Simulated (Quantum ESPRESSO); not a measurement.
# KLiH2 (invented, alpha-NaFeO2 type): deformation potentials from strained cells

What does a small strain do to the gap and valleys of KLiH2 (invented, alpha-NaFeO2 type)? The cell was relaxed beforehand at this level; its volume lies 10.8 % under that of the starting entry.

Calculated with Quantum ESPRESSO 7.5; DFT LDA, scalar-relativistic, plane waves, GBRV ultrasoft pseudopotentials.

Most raw output is cut from this account.

## Step 1: Set-up

Symmetry: R-3m, No. 166, trigonal system. Conventional cell: a = 3.313 Å, b = 3.313 Å, c = 16.963 Å, α = 90.00°, β = 90.00°, γ = 120.00°. Li has 6 H at 2.20 Å nearest. K has 6 H at 2.59 Å nearest. H has 3 Li at 2.20 Å and 3 K at 2.59 Å nearest. Farther neighbours are not listed.

## Step 2: Ground state

The self-consistent density of the unstrained cell, on which its band runs build.

File scf.in:

```
&control
   calculation = 'scf'
   prefix = 'x'
   outdir = './tmp'
   pseudo_dir = './pseudo'
   tprnfor = .true.
   tstress = .true.
/
&system
   ibrav = 0
   nat = 4
   ntyp = 3
   ecutwfc = 45.0
   ecutrho = 270.0
   occupations = 'fixed'
   nbnd = 9
/
&electrons
   conv_thr = 1.0d-12
   mixing_beta = 0.7
   electron_maxstep = 100
/
ATOMIC_SPECIES
 Li      6.9400  Li.upf
 K      39.0983  K.upf
 H       1.0080  H.upf
CELL_PARAMETERS angstrom
     1.656509490    0.956386200    5.654384243
    -1.656509490    0.956386200    5.654384243
     0.000000000   -1.912772400    5.654384243
ATOMIC_POSITIONS crystal
 Li     0.000000000   0.000000000   0.000000000
 K      0.500000000   0.500000000   0.500000000
 H      0.269743421   0.269743421   0.269743421
 H      0.730256579   0.730256579   0.730256579
K_POINTS automatic
 9 9 9 0 0 0
```

Command:

```console
> OMP_NUM_THREADS=1 mpirun -n 4 pw.x -nk 4 -in scf.in > scf.out
```

The job ended after 28 s (4 MPI ranks of Arm Neoverse V2, shared host; peak memory 0.09 GiB; 1.9 min of CPU time).

This step gave:

| Quantity | Value |
| --- | --- |
| free energy | -1001.6529 eV |
| energy per atom | -250.4132 eV |
| volume per atom | 13.44 Å³ |
| pressure | -0.1553 GPa |
| gap on the ground-state mesh | 2.826 eV |

At this level the gap is 2.83 eV on the k-mesh of the self-consistent run, which can miss the band edges.

## Step 3: Effective masses

The curvature is taken from levels at small steps around each extremum, in 13 directions and at two step lengths.

File bands.in:

```
&control
  verbosity = 'high'
   calculation = 'bands'
   prefix = 'x'
   outdir = './tmp'
   pseudo_dir = './pseudo'
/
&system
  nbnd = 17
   ibrav = 0
   nat = 4
   ntyp = 3
   ecutwfc = 45.0
   ecutrho = 270.0
   occupations = 'fixed'
/
&electrons
  diago_full_acc = .true.
  diago_thr_init = 1.0d-9
   conv_thr = 1.0d-12
   mixing_beta = 0.7
   electron_maxstep = 100
/
ATOMIC_SPECIES
 Li      6.9400  Li.upf
 K      39.0983  K.upf
 H       1.0080  H.upf
CELL_PARAMETERS angstrom
     1.656509490    0.956386200    5.654384243
    -1.656509490    0.956386200    5.654384243
     0.000000000   -1.912772400    5.654384243
ATOMIC_POSITIONS crystal
 Li     0.000000000   0.000000000   0.000000000
 K      0.500000000   0.500000000   0.500000000
 H      0.269743421   0.269743421   0.269743421
 H      0.730256579   0.730256579   0.730256579
K_POINTS crystal
 212
   0.000000000  0.000000000  0.000000000 1
   0.002109133 -0.002109133  0.000000000 1
   0.001217709  0.001217709 -0.002435417 1
   0.007199386  0.007199386  0.007199386 1
   0.002352433 -0.000630332 -0.001722100 1
   0.000630332 -0.002352433  0.001722100 1
   0.006582117  0.003599352  0.005090734 1
  -0.003599352 -0.006582117 -0.005090734 1
      [... 204 more points cut here ...]
```

Command:

```console
> OMP_NUM_THREADS=1 mpirun -n 4 pw.x -nk 4 -in bands.in > bands.out
```

Elapsed: 67 s, on 4 MPI ranks; peak memory 0.09 GiB; 4.5 min of CPU time.

This step gave:

| Item | Value |
| --- | --- |
| gap | 2.792 eV |
| least direct gap at the extrema | 2.999 eV |

Principal masses from central differences at 0.008 and 0.03 1/Å; none where several bands meet, where no mass tensor could be fitted or where the gap at the point is too small for a parabola; 0.04 and 0.08 1/Å away from Γ, extrapolated to zero step, since the plane-wave count jumps with k. Band extrema:

```csv
band,point,k1,k2,k3,valleys in the zone,degeneracy,E - E_VBM (eV),direct gap there (eV),m1 (m_e),m2 (m_e),m3 (m_e),DOS mass of one valley (m_e),conductivity mass (m_e),non-parabolicity (1/eV)
conduction,Γ,0,0,0,1,1,2.792,3.589,0.334,0.688,0.689,0.541,0.509,-
conduction,F,0,0.5,0.5,3,1,2.884,3.63,-,-,-,-,-,-
conduction,L,0,0,0.5,3,1,2.999,2.999,-,-,-,-,-,-
valence,L,0,0,0.5,3,1,0,2.999,0.447,2.71,4.89,1.81,1.07,-
```

The refined gap is 2.792 eV, 33 meV under the value on the ground-state mesh, which misses an extremum.

## Step 4: Ground state of the strained cell: uniform, +1 %

Uniform scaling of the cell gives the volume potentials and the stiffness against it.

The cell differs from the one that the last finished run ended in (a 5.969 → 6.029 Å, b 5.969 → 6.029 Å, c 5.969 → 6.029 Å).

File relax.in:

```
&control
   calculation = 'relax'
   prefix = 'x'
   outdir = './tmp'
   pseudo_dir = './pseudo'
   tprnfor = .true.
   tstress = .true.
   forc_conv_thr = 1.5d-04
   etot_conv_thr = 1.0d-06
   nstep = 40
/
&system
   ibrav = 0
   nat = 4
   ntyp = 3
   ecutwfc = 45.0
   ecutrho = 270.0
   occupations = 'fixed'
   nbnd = 9
/
&electrons
   conv_thr = 1.0d-10
   mixing_beta = 0.7
   electron_maxstep = 100
/
&ions
/
ATOMIC_SPECIES
 Li      6.9400  Li.upf
 K      39.0983  K.upf
 H       1.0080  H.upf
CELL_PARAMETERS angstrom
     1.673074585    0.965950062    5.710928085
    -1.673074585    0.965950062    5.710928085
     0.000000000   -1.931900124    5.710928085
ATOMIC_POSITIONS crystal
 Li     0.000000000   0.000000000   0.000000000
 K      0.500000000   0.500000000   0.500000000
 H      0.269743421   0.269743421   0.269743421
 H      0.730256579   0.730256579   0.730256579
K_POINTS automatic
 6 6 6 0 0 0
```

Command:

```console
> OMP_NUM_THREADS=1 mpirun -n 4 pw.x -nk 4 -in relax.in > relax.out
```

It took 43 s on 4 MPI ranks; peak memory 0.16 GiB.

Step by step:

```csv
step,energy less that of the first step (eV),largest force (eV/Å)
1,0.0000,0.0269
2,0.0000,0.0252
3,-0.0001,0.0234
4,-0.0001,0.0207
5,-0.0001,0.0167
6,-0.0002,0.0107
7,-0.0002,0.0016
8,-0.0002,0.0000
```

Final coordinates:

```cif
data_structure
_symmetry_space_group_name_H-M 'P 1'
_symmetry_Int_Tables_number 1
_cell_length_a 6.0288
_cell_length_b 6.0288
_cell_length_c 6.0288
_cell_angle_alpha 32.224
_cell_angle_beta 32.224
_cell_angle_gamma 32.224
_cell_volume 55.38
loop_
_atom_site_label
_atom_site_type_symbol
_atom_site_fract_x
_atom_site_fract_y
_atom_site_fract_z
_atom_site_occupancy
Li1 Li 0.00000 0.00000 0.00000 1
K2 K 0.50000 0.50000 0.50000 1
H3 H 0.26921 0.26921 0.26921 1
H4 H 0.73079 0.73079 0.73079 1
```

First to last step the energy falls by 0.000 eV; the largest move, 0.009 Å, is that of H3 and 1 other atom alike.

## Step 5: Strained cell: uniform, +1 %

The levels at the band extrema in this cell.

File bands.in:

```
&control
  verbosity = 'high'
   calculation = 'bands'
   prefix = 'x'
   outdir = './tmp'
   pseudo_dir = './pseudo'
/
&system
  nbnd = 14
   ibrav = 0
   nat = 4
   ntyp = 3
   ecutwfc = 45.0
   ecutrho = 270.0
   occupations = 'fixed'
/
&electrons
  diago_full_acc = .true.
  diago_thr_init = 1.0d-9
   conv_thr = 1.0d-10
   mixing_beta = 0.7
   electron_maxstep = 100
/
ATOMIC_SPECIES
 Li      6.9400  Li.upf
 K      39.0983  K.upf
 H       1.0080  H.upf
CELL_PARAMETERS angstrom
     1.673074585    0.965950062    5.710928085
    -1.673074585    0.965950062    5.710928085
     0.000000000   -1.931900124    5.710928085
ATOMIC_POSITIONS crystal
 Li     0.000000000   0.000000000   0.000000000
 K      0.500000000   0.500000000   0.500000000
 H      0.269211013   0.269211013   0.269211013
 H      0.730788987   0.730788987   0.730788987
K_POINTS crystal
 10
   0.000000000  0.000000000  0.000000000 1
   0.000000000  0.500000000  0.500000000 1
   0.500000000  0.000000000  0.500000000 1
   0.500000000  0.500000000  0.000000000 1
   0.000000000  0.000000000  0.500000000 1
   0.000000000  0.500000000  0.000000000 1
   0.500000000  0.000000000  0.000000000 1
   0.000000000  0.000000000  0.500000000 1
   0.000000000  0.500000000  0.000000000 1
   0.500000000  0.000000000  0.000000000 1
```

Command:

```console
> OMP_NUM_THREADS=1 mpirun -n 4 pw.x -nk 4 -in bands.in > bands.out
```

The job ended after 4.7 s (4 MPI ranks; peak memory 0.16 GiB; 19 s of CPU time).

From the highest filled level of the list; bands 1 to 7 are filled. Levels at the listed points:

```csv
k1,k2,k3,band 5 (eV),band 6 (eV),band 7 (eV),band 8 (eV),band 9 (eV),band 10 (eV)
0,0,0,-12.6,-3.69,-0.7857,2.799,7.415,7.415
0,0.5,0.5,-12.82,-1.145,-0.6965,2.911,4.612,6.033
0.5,0,0.5,-12.82,-1.145,-0.6965,2.911,4.612,6.033
0.5,0.5,0,-12.82,-1.145,-0.6965,2.911,4.612,6.033
0,0,0.5,-12.82,-1.703,0,3.045,4.54,5.437
0,0.5,0,-12.82,-1.703,0,3.045,4.54,5.437
0.5,0,0,-12.82,-1.703,0,3.045,4.54,5.437
0,0,0.5,-12.82,-1.703,0,3.045,4.54,5.437
0,0.5,0,-12.82,-1.703,0,3.045,4.54,5.437
0.5,0,0,-12.82,-1.703,0,3.045,4.54,5.437
```

## Step 6: Ground state of the strained cell: uniform, -1 %

The opposite sign, so that central differences cancel the even orders.

The cell differs from the one that the last finished run ended in (a 6.029 → 5.909 Å, b 6.029 → 5.909 Å, c 6.029 → 5.909 Å).

Changes to relax.in since step 4:

```diff
@@ -32,5 +32,5 @@
 CELL_PARAMETERS angstrom
-     1.673074585    0.965950062    5.710928085
-    -1.673074585    0.965950062    5.710928085
-     0.000000000   -1.931900124    5.710928085
+     1.639944395    0.946822338    5.597840401
+    -1.639944395    0.946822338    5.597840401
+     0.000000000   -1.893644676    5.597840401
 ATOMIC_POSITIONS crystal
```

Command:

```console
> OMP_NUM_THREADS=1 mpirun -n 4 pw.x -nk 4 -in relax.in > relax.out
```

It took 32 s on 4 MPI ranks; peak memory 0.16 GiB; 2.1 min of CPU time.

Relaxation path:

```csv
step,energy less that of the first step (eV),largest force (eV/Å)
1,0.0000,0.0295
2,0.0000,0.0275
3,-0.0001,0.0254
4,-0.0001,0.0221
5,-0.0002,0.0172
6,-0.0002,0.0099
7,-0.0003,0.0000
8,-0.0003,0.0000
```

Final coordinates:

```
Li K H
1.0
     1.63994    0.94682    5.59784
    -1.63994    0.94682    5.59784
     0.00000   -1.89364    5.59784
Li K H
1 1 2
Direct
  0.00000 0.00000 0.00000
  0.50000 0.50000 0.50000
  0.27028 0.27028 0.27028
  0.72972 0.72972 0.72972
```

First to last step the energy falls by 0.000 eV; the largest move, 0.009 Å, is that of H4 and 1 other atom alike.

## Step 7: Strained cell: uniform, -1 %

Changes to bands.in since step 5:

```diff
@@ -28,5 +28,5 @@
 CELL_PARAMETERS angstrom
-     1.673074585    0.965950062    5.710928085
-    -1.673074585    0.965950062    5.710928085
-     0.000000000   -1.931900124    5.710928085
+     1.639944395    0.946822338    5.597840401
+    -1.639944395    0.946822338    5.597840401
+     0.000000000   -1.893644676    5.597840401
 ATOMIC_POSITIONS crystal
@@ -34,4 +34,4 @@
  K      0.500000000   0.500000000   0.500000000
- H      0.269211013   0.269211013   0.269211013
- H      0.730788987   0.730788987   0.730788987
+ H      0.270284483   0.270284483   0.270284483
+ H      0.729715517   0.729715517   0.729715517
 K_POINTS crystal
```

Command:

```console
> OMP_NUM_THREADS=1 mpirun -n 4 pw.x -nk 4 -in bands.in > bands.out
```

Run time: 3.8 s. Hardware: 4 MPI ranks; peak memory 0.16 GiB; 15 s of CPU time.

From the highest filled level of the list; bands 1 to 7 are filled. Levels at the listed points:

```csv
k1,k2,k3,band 5 (eV),band 6 (eV),band 7 (eV),band 8 (eV),band 9 (eV),band 10 (eV)
0,0,0,-12.61,-3.894,-0.8064,2.785,7.398,7.398
0,0.5,0.5,-12.88,-1.263,-0.7987,2.853,4.731,6.016
0.5,0,0.5,-12.88,-1.263,-0.7987,2.853,4.731,6.016
0.5,0.5,0,-12.88,-1.263,-0.7987,2.853,4.731,6.016
0,0,0.5,-12.88,-1.883,0,2.95,4.458,5.613
0,0.5,0,-12.88,-1.883,0,2.95,4.458,5.613
0.5,0,0,-12.88,-1.883,0,2.95,4.458,5.613
0,0,0.5,-12.88,-1.883,0,2.95,4.458,5.613
0,0.5,0,-12.88,-1.883,0,2.95,4.458,5.613
0.5,0,0,-12.88,-1.883,0,2.95,4.458,5.613
```

## Step 8: Ground state of the strained cell: along x, +1 %

A stretch along x gives the potentials and stresses for that axis.

The cell differs from the one that the last finished run ended in (a 5.909 → 5.974 Å, b 5.909 → 5.974 Å, c 5.909 → 5.969 Å, γ 32.2 → 32.5°).

Changes to relax.in since step 6:

```diff
@@ -32,5 +32,5 @@
 CELL_PARAMETERS angstrom
-     1.639944395    0.946822338    5.597840401
-    -1.639944395    0.946822338    5.597840401
-     0.000000000   -1.893644676    5.597840401
+     1.673074585    0.956386200    5.654384243
+    -1.673074585    0.956386200    5.654384243
+     0.000000000   -1.912772400    5.654384243
 ATOMIC_POSITIONS crystal
```

Command:

```console
> OMP_NUM_THREADS=1 mpirun -n 4 pw.x -nk 4 -in relax.in > relax.out
```

Run time: 84 s. Hardware: 4 MPI ranks; peak memory 0.16 GiB; 5.6 min of CPU time.

Step by step:

```csv
step,energy less that of the first step (eV),largest force (eV/Å)
1,0.0000,0.0171
2,0.0000,0.0165
3,0.0000,0.0160
4,0.0000,0.0151
5,-0.0001,0.0138
6,-0.0001,0.0118
7,-0.0001,0.0090
8,-0.0002,0.0053
9,-0.0002,0.0036
10,-0.0002,0.0034
```

The atoms that moved most (Å):

```csv
atom,dx,dy,dz,length
H4,0.000,0.011,0.003,0.012
H3,0.000,-0.011,-0.003,0.012
```

Final coordinates:

```
CELL_PARAMETERS angstrom
1.67307 0.95639 5.65438
-1.67307 0.95639 5.65438
0.00000 -1.91277 5.65438
ATOMIC_POSITIONS crystal
Li 0.00000 0.00000 0.00000
K 0.50000 0.50000 0.50000
H 0.26761 0.26761 0.27348
H 0.73239 0.73239 0.72652
```

First to last step the energy falls by 0.000 eV; the largest move, 0.012 Å, is that of H4 and 1 other atom alike.

## Step 9: Strained cell: along x, +1 %

Changes to bands.in since step 7:

```diff
@@ -28,5 +28,5 @@
 CELL_PARAMETERS angstrom
-     1.639944395    0.946822338    5.597840401
-    -1.639944395    0.946822338    5.597840401
-     0.000000000   -1.893644676    5.597840401
+     1.673074585    0.956386200    5.654384243
+    -1.673074585    0.956386200    5.654384243
+     0.000000000   -1.912772400    5.654384243
 ATOMIC_POSITIONS crystal
@@ -34,4 +34,4 @@
  K      0.500000000   0.500000000   0.500000000
- H      0.270284483   0.270284483   0.270284483
- H      0.729715517   0.729715517   0.729715517
+ H      0.267613932   0.267613932   0.273480287
+ H      0.732386068   0.732386068   0.726519713
 K_POINTS crystal
```

Command:

```console
> OMP_NUM_THREADS=1 mpirun -n 4 pw.x -nk 4 -in bands.in > bands.out
```

Run time: 4.6 s. Hardware: 4 MPI ranks; peak memory 0.16 GiB; 18 s of CPU time.

From the highest filled level of the list; bands 1 to 7 are filled. Levels at the listed points:

```csv
k1,k2,k3,band 5 (eV),band 6 (eV),band 7 (eV),band 8 (eV),band 9 (eV),band 10 (eV)
0,0,0,-12.63,-3.797,-0.8108,2.774,7.303,7.449
0,0.5,0.5,-12.87,-1.234,-0.7873,2.857,4.584,6.001
0.5,0,0.5,-12.87,-1.234,-0.7873,2.857,4.584,6.001
0.5,0.5,0,-12.86,-1.216,-0.7403,2.847,4.665,6.02
0,0,0.5,-12.86,-1.799,0,2.998,4.494,5.444
0,0.5,0,-12.86,-1.813,-0.0655,2.971,4.492,5.465
0.5,0,0,-12.86,-1.813,-0.0655,2.971,4.492,5.465
0,0,0.5,-12.86,-1.799,0,2.998,4.494,5.444
0,0.5,0,-12.86,-1.813,-0.0655,2.971,4.492,5.465
0.5,0,0,-12.86,-1.813,-0.0655,2.971,4.492,5.465
```

## Step 10: Ground state of the strained cell: along x, -1 %

The same strain reversed: the difference of the two runs gives the linear term.

The cell differs from the one that the last finished run ended in (γ 32.5 → 31.9°; other edges change by under 0.2 %).

Changes to relax.in since step 8:

```diff
@@ -32,4 +32,4 @@
 CELL_PARAMETERS angstrom
-     1.673074585    0.956386200    5.654384243
-    -1.673074585    0.956386200    5.654384243
+     1.639944395    0.956386200    5.654384243
+    -1.639944395    0.956386200    5.654384243
      0.000000000   -1.912772400    5.654384243
```

Command:

```console
> OMP_NUM_THREADS=1 mpirun -n 4 pw.x -nk 4 -in relax.in > relax.out
```

It took 81 s on 4 MPI ranks; peak memory 0.16 GiB; 5.4 min of CPU time.

Relaxation path:

```csv
step,energy less that of the first step (eV),largest force (eV/Å)
1,0.0000,0.0173
2,0.0000,0.0167
3,0.0000,0.0161
4,0.0000,0.0151
5,-0.0001,0.0137
6,-0.0001,0.0117
7,-0.0001,0.0087
8,-0.0002,0.0050
9,-0.0002,0.0040
10,-0.0002,0.0038
```

The atoms that moved most (Å):

```csv
atom,dx,dy,dz,length
H4,0.000,-0.011,-0.003,0.011
H3,0.000,0.011,0.003,0.011
```

The relaxed structure:

```xyz
4
Lattice="1.6399 0.9564 5.6544 -1.6399 0.9564 5.6544 0.0000 -1.9128 5.6544" Properties=species:S:1:pos:R:3 pbc="T T T"
Li    0.0000    0.0000    0.0000
K     0.0000    0.0000    8.4816
H     0.0000    0.0107    4.5786
H     0.0000   -0.0107   12.3846
```

From the first step to the last the energy fell by 0.000 eV, and the largest move was 0.011 Å (H4 and 1 other atom alike).

## Step 11: Strained cell: along x, -1 %

Changes to bands.in since step 9:

```diff
@@ -28,4 +28,4 @@
 CELL_PARAMETERS angstrom
-     1.673074585    0.956386200    5.654384243
-    -1.673074585    0.956386200    5.654384243
+     1.639944395    0.956386200    5.654384243
+    -1.639944395    0.956386200    5.654384243
      0.000000000   -1.912772400    5.654384243
@@ -34,4 +34,4 @@
  K      0.500000000   0.500000000   0.500000000
- H      0.267613932   0.267613932   0.273480287
- H      0.732386068   0.732386068   0.726519713
+ H      0.271774784   0.271774784   0.266185085
+ H      0.728225216   0.728225216   0.733814915
 K_POINTS crystal
```

Command:

```console
> OMP_NUM_THREADS=1 mpirun -n 4 pw.x -nk 4 -in bands.in > bands.out
```

Wall time 4.7 s (4 MPI ranks); peak memory 0.16 GiB; 19 s of CPU time.

From the highest filled level of the list; bands 1 to 7 are filled. Levels at the listed points:

```csv
k1,k2,k3,band 5 (eV),band 6 (eV),band 7 (eV),band 8 (eV),band 9 (eV),band 10 (eV)
0,0,0,-12.64,-3.85,-0.8492,2.745,7.3,7.45
0,0.5,0.5,-12.89,-1.236,-0.7704,2.844,4.692,5.984
0.5,0,0.5,-12.89,-1.236,-0.7704,2.844,4.692,5.984
0.5,0.5,0,-12.9,-1.255,-0.8186,2.856,4.61,5.963
0,0,0.5,-12.9,-1.85,-0.0656,2.935,4.443,5.537
0,0.5,0,-12.89,-1.834,0,2.96,4.444,5.52
0.5,0,0,-12.89,-1.834,0,2.96,4.444,5.52
0,0,0.5,-12.9,-1.85,-0.0656,2.935,4.443,5.537
0,0.5,0,-12.89,-1.834,0,2.96,4.444,5.52
0.5,0,0,-12.89,-1.834,0,2.96,4.444,5.52
```

## Step 12: Ground state of the strained cell: along z, +1 %

A stretch along z gives the potentials and stresses for that axis.

The cell differs from the one that the last finished run ended in (a 5.965 → 6.023 Å, b 5.965 → 6.023 Å, c 5.969 → 6.023 Å, α 32.2 → 31.9°, β 32.2 → 31.9°).

Changes to relax.in since step 10:

```diff
@@ -32,5 +32,5 @@
 CELL_PARAMETERS angstrom
-     1.639944395    0.956386200    5.654384243
-    -1.639944395    0.956386200    5.654384243
-     0.000000000   -1.912772400    5.654384243
+     1.656509490    0.956386200    5.710928085
+    -1.656509490    0.956386200    5.710928085
+     0.000000000   -1.912772400    5.710928085
 ATOMIC_POSITIONS crystal
```

Command:

```console
> OMP_NUM_THREADS=1 mpirun -n 4 pw.x -nk 4 -in relax.in > relax.out
```

Wall time 38 s (4 MPI ranks); peak memory 0.16 GiB.

## Step 13: Strained cell: along z, +1 %

Changes to bands.in since step 11:

```diff
@@ -28,5 +28,5 @@
 CELL_PARAMETERS angstrom
-     1.639944395    0.956386200    5.654384243
-    -1.639944395    0.956386200    5.654384243
-     0.000000000   -1.912772400    5.654384243
+     1.656509490    0.956386200    5.710928085
+    -1.656509490    0.956386200    5.710928085
+     0.000000000   -1.912772400    5.710928085
 ATOMIC_POSITIONS crystal
@@ -34,4 +34,4 @@
  K      0.500000000   0.500000000   0.500000000
- H      0.271774784   0.271774784   0.266185085
- H      0.728225216   0.728225216   0.733814915
+ H      0.269429303   0.269429303   0.269429303
+ H      0.730570697   0.730570697   0.730570697
 K_POINTS crystal
```

Command:

```console
> OMP_NUM_THREADS=1 mpirun -n 4 pw.x -nk 4 -in bands.in > bands.out
```

Elapsed: 4.7 s, on 4 MPI ranks; peak memory 0.16 GiB; 18 s of CPU time.

From the highest filled level of the list; bands 1 to 7 are filled. Levels at the listed points:

```csv
k1,k2,k3,band 5 (eV),band 6 (eV),band 7 (eV),band 8 (eV),band 9 (eV),band 10 (eV)
0,0,0,-12.63,-3.762,-0.8469,2.753,7.396,7.396
0,0.5,0.5,-12.87,-1.177,-0.7336,2.887,4.643,5.984
0.5,0,0.5,-12.87,-1.177,-0.7336,2.887,4.643,5.984
0.5,0.5,0,-12.87,-1.177,-0.7336,2.887,4.643,5.984
0,0,0.5,-12.86,-1.752,0,2.998,4.473,5.482
0,0.5,0,-12.86,-1.752,0,2.998,4.473,5.482
0.5,0,0,-12.86,-1.752,0,2.998,4.473,5.482
0,0,0.5,-12.86,-1.752,0,2.998,4.473,5.482
0,0.5,0,-12.86,-1.752,0,2.998,4.473,5.482
0.5,0,0,-12.86,-1.752,0,2.998,4.473,5.482
```

(Part 1 of 2 ends here.)

[Launcher and loader lines and one remark on files are left out of these logs.]

[Logs are printed without paths, hosts, clocks, repeated set-up lines and the standing remarks that a program may print on its own settings, such as how far it seeks lower states.]

[Hosts, paths, dates, database ids (printed as entryN), source tags and the programs' standing remarks are cut or masked in the printed files.]
